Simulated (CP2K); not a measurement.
**Core excitations of isocyanobenzene**

Where do the core excitations of isocyanobenzene lie (N K edge), and which settings decide that?

Method: linear-response TDDFT with core-valence separation, all-electron GAPW, in CP2K 2026.2.

## Step 1: The structure

Bond lengths: C1–N2 1.172 Å, N2–C3 1.388 Å, C3–C4 1.394 Å, C4–C5 1.394 Å, C5–C6 1.397 Å, C6–C7 1.397 Å, C3–C8 1.394 Å, C7–C8 1.394 Å, C4–H9 1.086 Å, C5–H10 1.087 Å, C6–H11 1.088 Å, C7–H12 1.087 Å, C8–H13 1.086 Å. Angles: C1–N2–C3 180.0°, N2–C3–C4 119.2°, N2–C3–C8 119.2°, C4–C3–C8 121.5°, C3–C4–C5 119.1°, C3–C4–H9 120.6°, C5–C4–H9 120.3°, C4–C5–C6 120.0°, C4–C5–H10 120.1°, C6–C5–H10 120.0°, C5–C6–C7 120.3°, C5–C6–H11 119.8°, C7–C6–H11 119.8°, C6–C7–C8 120.0°.

## Step 2: Relaxing the start structure

The start structure is a rough guess, built from the bonding pattern.

run.inp reads:

```
&GLOBAL
  PROJECT mol
  RUN_TYPE GEO_OPT
  PRINT_LEVEL LOW
  PREFERRED_DIAG_LIBRARY SCALAPACK
&END GLOBAL
&MOTION
  &GEO_OPT
    OPTIMIZER BFGS
    MAX_ITER 60
    MAX_FORCE 6.0E-4
    MAX_DR 6.0E-3
    RMS_DR 3.0E-3
  &END GEO_OPT
&END MOTION
&FORCE_EVAL
  &DFT
    BASIS_SET_FILE_NAME BASIS_MOLOPT_UZH
    POTENTIAL_FILE_NAME POTENTIAL_UZH
    CHARGE 0
    &MGRID
      CUTOFF 320
      REL_CUTOFF 40
    &END MGRID
    &SCF
      EPS_SCF 1.0E-6
      MAX_SCF 60
    &END SCF
    &XC
      &XC_FUNCTIONAL PBE
      &END XC_FUNCTIONAL
    &END XC
  &END DFT
  &SUBSYS
    &CELL
      ABC 14 14 14
      PERIODIC XYZ
    &END CELL
    &TOPOLOGY
      &CENTER_COORDINATES
      &END CENTER_COORDINATES
    &END TOPOLOGY
    &COORD
      C     3.553400    0.641000   -0.160600
      N     2.401100    0.433100   -0.108500
      C     1.036400    0.186900   -0.046800
      C     0.153600    1.262700    0.029600
      C    -1.216600    1.011600    0.091400
      C    -1.686900   -0.304300    0.076200
      C    -0.790500   -1.373600   -0.000700
      C     0.581100   -1.130200   -0.062800
      H     0.525300    2.283500    0.041000
      H    -1.919800    1.838900    0.151400
      H    -2.756400   -0.497200    0.124500
      H    -1.163500   -2.395000   -0.012100
      H     1.282800   -1.957300   -0.122700
    &END COORD
    &KIND C
      BASIS_SET TZV2P-MOLOPT-PBE-GTH-q4
      POTENTIAL GTH-PBE-q4
    &END KIND
    &KIND N
      BASIS_SET TZV2P-MOLOPT-PBE-GTH-q5
      POTENTIAL GTH-PBE-q5
    &END KIND
    &KIND H
      BASIS_SET TZV2P-MOLOPT-PBE-GTH-q1
      POTENTIAL GTH-PBE-q1
    &END KIND
  &END SUBSYS
&END FORCE_EVAL
```

Started as:

```
$ OMP_NUM_THREADS=2 cp2k.psmp -i run.inp -o run.out
```

Numbers of over 12 decimals in the logs are rounded to 6 here.

What it wrote:

```text
 [... set-up and first SCF ...]
    17 DIIS/Diag.  0.13E-05    1.5     0.00000080       -52.6641462838  1.71E-13
  *** SCF run converged in    17 steps ***
  Electronic density on regular grids:        -38.0000000000        0.0000000000
  Core density on regular grids:               37.9999999972       -0.0000000028
  Total charge density on r-space grids:       -0.0000000028
  Total charge density g-space grids:          -0.0000000028
  Overlap energy of the core charge distribution:               7.92135e-06
[...]
Total charge density on r-space grids:       -0.0000000028
  Total charge density g-space grids:          -0.0000000028
  Overlap energy of the core charge distribution:               6.4218e-06
  Self energy of the core charge distribution:               -125.201044
  Core Hamiltonian energy:                                     38.661398
  Hartree energy:                                              50.221163
  Exchange-correlation energy:                                -16.346380
  Total energy:                                               -52.664857
 ENERGY| Total FORCE_EVAL ( QS ) energy [hartree]            -52.664857
```

Run time: 3.8 min. Hardware: 2 threads of Arm Neoverse V2, shared host; peak memory 1.5 GiB; 6.3 min of CPU time.

The optimisation converged. Bond lengths (Å): C1–N2 1.186, N2–C3 1.388, C3–C4 1.403, C3–C8 1.403, C4–C5 1.395, C5–C6 1.399, C6–C7 1.399, C7–C8 1.395, C–H 1.089.

## Step 3: N K edge, PBEh(45%), aug-cc-pVDZ

One atom of each bonding pattern is excited: N2 (bonded to 2 C).

run.inp reads:

```
&GLOBAL
  PROJECT mol
  RUN_TYPE ENERGY
  PRINT_LEVEL LOW
  PREFERRED_DIAG_LIBRARY SCALAPACK
&END GLOBAL
&FORCE_EVAL
  &DFT
    BASIS_SET_FILE_NAME EMSL_BASIS_SETS
    POTENTIAL_FILE_NAME POTENTIAL
    AUTO_BASIS RI_XAS MEDIUM
    CHARGE 0
    &MGRID
      CUTOFF 300
      REL_CUTOFF 50
      NGRIDS 5
    &END MGRID
    &QS
      METHOD GAPW
    &END QS
    &POISSON
      PERIODIC NONE
      PSOLVER WAVELET
    &END POISSON
    &SCF
      SCF_GUESS ATOMIC
      EPS_SCF 1.0E-07
      MAX_SCF 60
    &END SCF
    &XC
      &XC_FUNCTIONAL
        &HYB_GGA_XC_PBEH
          _BETA 0.45
        &END HYB_GGA_XC_PBEH
      &END XC_FUNCTIONAL
      &HF
        FRACTION 0.45
        &MEMORY
          MAX_MEMORY 4800
        &END MEMORY
      &END HF
    &END XC
    &XAS_TDP
      &DONOR_STATES
        DEFINE_EXCITED BY_INDEX
        ATOM_LIST 2
        STATE_TYPES 1s
        N_SEARCH 8
        LOCALIZE
      &END DONOR_STATES
      TAMM_DANCOFF T
      N_EXCITED 30
      GRID N 150 200
      &KERNEL
        RI_REGION 3
        &XC_FUNCTIONAL
          &HYB_GGA_XC_PBEH
            _BETA 0.45
          &END HYB_GGA_XC_PBEH
        &END XC_FUNCTIONAL
        &EXACT_EXCHANGE
          FRACTION 0.45
        &END EXACT_EXCHANGE
      &END KERNEL
    &END XAS_TDP
    &LOCALIZE
    &END LOCALIZE
  &END DFT
  &SUBSYS
    &CELL
      ABC 15 15 15
      PERIODIC NONE
    &END CELL
    &TOPOLOGY
      &CENTER_COORDINATES
      &END CENTER_COORDINATES
    &END TOPOLOGY
    &COORD
      C     3.570213    0.668497   -0.139763
      N     2.404943    0.454361   -0.096148
      C     1.042267    0.197555   -0.041777
      C     0.136572    1.266596    0.032124
      C    -1.231588    0.998797    0.087071
      C    -1.696047   -0.320340    0.069633
      C    -0.785712   -1.379390   -0.005992
      C     0.585267   -1.128876   -0.062005
      H     0.513858    2.287709    0.044482
      H    -1.938013    1.826509    0.142623
      H    -2.765659   -0.521942    0.114128
      H    -1.143519   -2.408301   -0.022909
      H     1.307419   -1.941174   -0.121469
    &END COORD
    &KIND C
      BASIS_SET aug-cc-pVDZ
      POTENTIAL ALL
    &END KIND
    &KIND N
      BASIS_SET aug-cc-pVDZ
      POTENTIAL ALL
    &END KIND
    &KIND H
      BASIS_SET aug-cc-pVDZ
      POTENTIAL ALL
    &END KIND
  &END SUBSYS
&END FORCE_EVAL
```

What it wrote:

```text
[banner, memory and clock lines left out]
 [... set-up lines ...]
 [... banner ...]
 TOTAL NUMBERS AND MAXIMUM NUMBERS
  Total number of            - Atomic kinds:                                   3
                             - Atoms:                                         13
                             - Shell sets:                                    89
                             - Shells:                                        97
                             - Primitive Cartesian functions:                171
                             - Cartesian basis functions:                    245
                             - Spherical basis functions:                    229
  Maximum angular momentum of the orbital basis functions:                     2
 SCF PARAMETERS         Density guess:                                    ATOMIC
                        max_scf:                                              60
                        max_scf_history:                                       0
                        max_diis:                                              4
                        eps_scf:                                        1.00E-07
                        eps_scf_history:                                0.00E+00
                        eps_diis:                                       1.00E-01
                        eps_eigval:                                     1.00E-05
                        level_shift [a.u.]:                             0.000000
                        Mixing method:                           DIRECT_P_MIXING
                        No outer SCF
 Extrapolation method: initial_guess
 Number of electrons:                                                         54
 Number of occupied orbitals:                                                 27
 Number of molecular orbitals:                                                27
 Number of orbital functions:                                                229
 Number of independent orbital functions:                                    229
 SCF WAVEFUNCTION OPTIMIZATION
  Step     Update method      Time    Convergence         Total energy    Change
     1 P_Mix/Diag. 0.40E+00   22.4     7.67462598      -326.5572059191 -3.27E+02
     2 P_Mix/Diag. 0.40E+00    4.4     4.18181961      -325.3015993334  1.26E+00
     3 P_Mix/Diag. 0.40E+00    4.4     2.40237439      -324.7262914506  5.75E-01
     4 P_Mix/Diag. 0.40E+00    4.4     1.38723903      -324.4484414538  2.78E-01
     5 P_Mix/Diag. 0.40E+00    4.3     0.80744862      -324.3067568835  1.42E-01
     6 P_Mix/Diag. 0.40E+00    4.4     0.46938349      -324.2310307194  7.57E-02
     7 P_Mix/Diag. 0.40E+00    4.4     0.27158815      -324.1890477849  4.20E-02
     8 P_Mix/Diag. 0.40E+00    4.6     0.15584304      -324.1651474983  2.39E-02
     9 P_Mix/Diag. 0.40E+00    4.5     0.08840267      -324.1512915682  1.39E-02
    10 DIIS/Diag.  0.93E-03    4.6     0.04077973      -324.1431610768  8.13E-03
    11 DIIS/Diag.  0.34E-04    4.5     0.00019529      -324.1312497874  1.19E-02
    12 DIIS/Diag.  0.13E-04    4.7     0.00020659      -324.1312497938 -6.35E-09
    13 DIIS/Diag.  0.15E-04    4.6     0.00007385      -324.1312497942 -4.25E-10
    14 DIIS/Diag.  0.83E-05    4.5     0.00000912      -324.1312497944 -1.81E-10
    15 DIIS/Diag.  0.56E-05    4.6     0.00000453      -324.1312497944 -2.64E-11
    16 DIIS/Diag.  0.11E-05    4.5     0.00000208      -324.1312497944 -1.22E-11
    17 DIIS/Diag.  0.32E-06    4.4     0.00000034      -324.1312497944 -9.09E-13
    18 DIIS/Diag.  0.14E-06    4.5     0.00000012      -324.1312497944  2.27E-13
    19 DIIS/Diag.  0.59E-07    4.5     0.00000005      -324.1312497944  1.14E-13
  *** SCF run converged in    19 steps ***
  Electronic density on regular grids:        -39.1071299940       14.8928700060
  Core density on regular grids:               54.0000000000       -0.0000000000
  Hard and soft densities (Lebedev):         -294.4283287239     -279.5354582654
  Total Rho_soft + Rho1_hard - Rho1_soft      -54.0000004525
  Total charge density (r-space):              -0.0000004525
  Total Rho_soft + Rho0_soft (g-space):        -0.0000005283
  Overlap energy of the core charge distribution:               2.57775e-05
  Self energy of the core charge distribution:               -258.641173
  Core Hamiltonian energy:                                    -56.703917
  Hartree energy:                                             102.964884
  Exchange-correlation energy:                                -10.072673
  Hartree-Fock Exchange energy:                               -20.053458
  GAPW| Exc from hard and soft atomic rho1:                   -16.144296
  GAPW| local Eh = 1 center integrals:                        -65.480643
  Total energy:                                              -324.131250
  !===========================================================================!
  !                              XAS TDP                                      !
  !    Starting TDDFPT driven X-rays absorption spectroscopy calculations     !
  !===========================================================================!
  # Create and initialize the XAS_TDP environment
 LOCALIZE| The spread relative to a set of orbitals is computed
 LOCALIZE| Orbitals to be localized: Those with index between          1 and        8
 LOCALIZE| Spread defined by the Berry phase operator
 LOCALIZE| Optimal unitary transformation generated by Jacobi algorithm
  XAS_TDP| Reference calculation: Restricted Closed-Shell Kohn-Sham
  XAS_TDP| Tamm-Dancoff Approximation (TDA): On
  XAS_TDP| Transition Dipole Representation: VELOCITY
  XAS_TDP| EPS_PGF_XAS: 1.0E-05 (= EPS_PGF_ORB)
  XAS_TDP| EPS_FILTER: 1.0E-10
  XAS_TDP| Radial Grid(s) Info: Kind,  na,  nr
                                   N, 150, 200
  XAS_TDP| RI Region's Radius:  3.00 Ang
  XAS_TDP| XC Kernel Functional(s) used for the kernel:
 [... set-up lines ...]
  XAS_TDP| Exact Exchange Kernel: Yes
  EXACT_EXCHANGE| Scale: 0.450
  EXACT_EXCHANGE| Potential : Coulomb
  EXACT_EXCHANGE| EPS_SCREENING: 1.0E-08
  XAS_TDP| Overlap matrix occupation:  1.00
  # Localizing core orbitals for better identification
    Spread Functional     sum_in -w_i ln(|z_in|^2)    sum_in w_i(1-|z_in|^2)
                          sum_in w_i(1-|z_in|^2)/n
    Initial Spread (Berry) :                12.8534683254       11.7213284585
                                             1.4651660573
    Localization by iterative Jacobi rotation
    Localization  for spin   1 converged in      3 iterations
    Spread Functional     sum_in -w_i ln(|z_in|^2)    sum_in w_i(1-|z_in|^2)
                          sum_in w_i(1-|z_in|^2)/n
    Total Spread (Berry) :                   0.7599400210        0.7593437698
                                             0.0949179712
  # Diagonalize localized MOs wrt the KS matrix in the subspace of each excited
    atom for better donor state identification.
  # Assign the relevant subset of the    8  lowest energy MOs to excited atoms
                    Associated    Associated        Distance to   MO spread (Ang^2)
  Spin  MO index    atom index     atom kind    MO center (Ang)   -w_i ln(|z_ij|^2)
     1         1             2             N          1.517E-05           1.986E-02
  # Integrating the xc kernel on the atomic grids ...
      Excited atom, natoms in RI_REGION:
                 2                    7
  # Computing the RI 3-center Coulomb integrals ...
  # Computing the RI 3-center Exchange integrals for batch    1(/   1) of 1 atoms of kind: N
  # Start of calculations for donor state of type 1s for atom   2 of kind N
    The following localized MO(s) have been associated with the donor state(s)
    based on the overlap with the components of a minimal STO basis:
                                             Spin   MO index     overlap(sum)
                                                1          1          0.99121
    The next best overlap for spin 1 is 0.00000 for MO with index    1
    Mulliken population analysis retricted to the associated MO(s) yields:
                                                  Spin  MO index     charge
                                                     1         1      0.991
    Calculations done:
    First singlet XAS excitation energy (eV):                396.875712
  !===========================================================================!
  !     End of TDDFPT driven X-rays absorption spectroscopy calculations      !
  !===========================================================================!
 ENERGY| Total FORCE_EVAL ( QS ) energy [hartree]           -324.131250
```

Elapsed: 1.8 min, on 2 threads; peak memory 3 GiB.

229 basis functions. The leading line of an atom is its first one with 35 % of the strongest within 2.5 eV of its lowest line over the strength cut. The first lines with a strength over 0.0015, states within 0.01 eV together:

```
              atom  energy (eV)  states  strength, one atom
N2 (bonded to 2 C)       396.88       1              0.0264
                         397.08       1              0.0407
                         399.43       1              0.0210
                         401.48       1              0.0063
                         403.09       1              0.0049
                         403.94       1              0.0030
                         404.01       1              0.0026
```

On this uncorrected scale the thresholds (GW2X ionisation energy less its shift, from the run below) lie at N2 401.8 eV; lines above them are discretised continuum.

Broadened with Gaussians of full width 0.5 eV, alike atoms added (oscillator strength per eV; rows of zeros left out):

```
E (eV)    sum
396.25  0.001
396.50  0.012
396.75  0.064
397.00  0.112
397.25  0.067
397.50  0.012
397.75  0.001
399.00  0.005
399.25  0.028
399.50  0.037
399.75  0.013
400.00  0.002
400.25  0.002
400.50  0.001
401.00  0.002
401.25  0.007
401.50  0.013
401.75  0.008
402.00  0.003
402.25  0.003
402.50  0.004
402.75  0.005
403.00  0.010
403.25  0.010
403.50  0.007
403.75  0.010
404.00  0.013
404.25  0.007
404.50  0.002
```

## Step 4: GW2X correction, N K edge

Changed: GW2X switched on. The orbitals of the earlier run with this functional and basis are copied in, so most of the SCF is skipped.

Edit run.inp of step 3 so:

```diff
@@ -25,3 +25,3 @@
     &SCF
-      SCF_GUESS ATOMIC
+      SCF_GUESS RESTART
       EPS_SCF 1.0E-07
@@ -64,2 +64,4 @@
       &END KERNEL
+      &GW2X
+      &END GW2X
     &END XAS_TDP
```

What it wrote:

```text
 [... SCF ...]
 Total energy:                                              -324.131250
 [...]
  # Start of calculations for donor state of type 1s for atom   2 of kind N
    The following localized MO(s) have been associated with the donor state(s)
    based on the overlap with the components of a minimal STO basis:
                                             Spin   MO index     overlap(sum)
                                                1          1          0.99121
    The next best overlap for spin 1 is 0.00000 for MO with index    1
    Mulliken population analysis retricted to the associated MO(s) yields:
                                                  Spin  MO index     charge
                                                     1         1      0.991
    - GW2X correction for donor MO with spin  1 and MO index    1:
                             iteration                convergence (eV)
                                     1                       14.214650
                                     2                        3.509181
                                     3                        0.077256
                                     4                        0.000032
      Final GW2X shift for this donor MO (eV):   4.992878
    Calculations done:
    First singlet XAS excitation energy (eV):                401.868591
    Ionization potentials for XPS (GW2X):                    406.774173
  !===========================================================================!
  !     End of TDDFPT driven X-rays absorption spectroscopy calculations      !
  !===========================================================================!
 ENERGY| Total FORCE_EVAL ( QS ) energy [hartree]           -322.424063
```

Elapsed: 37 s, on 2 threads; peak memory 3.2 GiB.

The closing ENERGY line (-322.424 Ha) differs from the SCF total energy (-324.131 Ha); it is printed after the GW2X step and isn't used here.

Against PBEh(45%) in aug-cc-pVDZ, the leading line moves by +4.99 eV, to 401.87 eV.

```
atom  GW2X shift (eV)  core ionisation energy (eV)  leading line (eV)  term value (eV)
  N2             4.99                       406.77             401.87             4.90
```

[end of part 1 of 2]

[Banner, clock and machine lines of the logs are left out without a mark of their own.]

[Logs are printed without paths, hosts, clocks, repeated set-up lines and the standing remarks that a program may print on its own settings, such as how far it seeks lower states.]

[Hosts, paths, dates, database ids (printed as entryN), source tags and the programs' standing remarks are cut or masked in the printed files.]
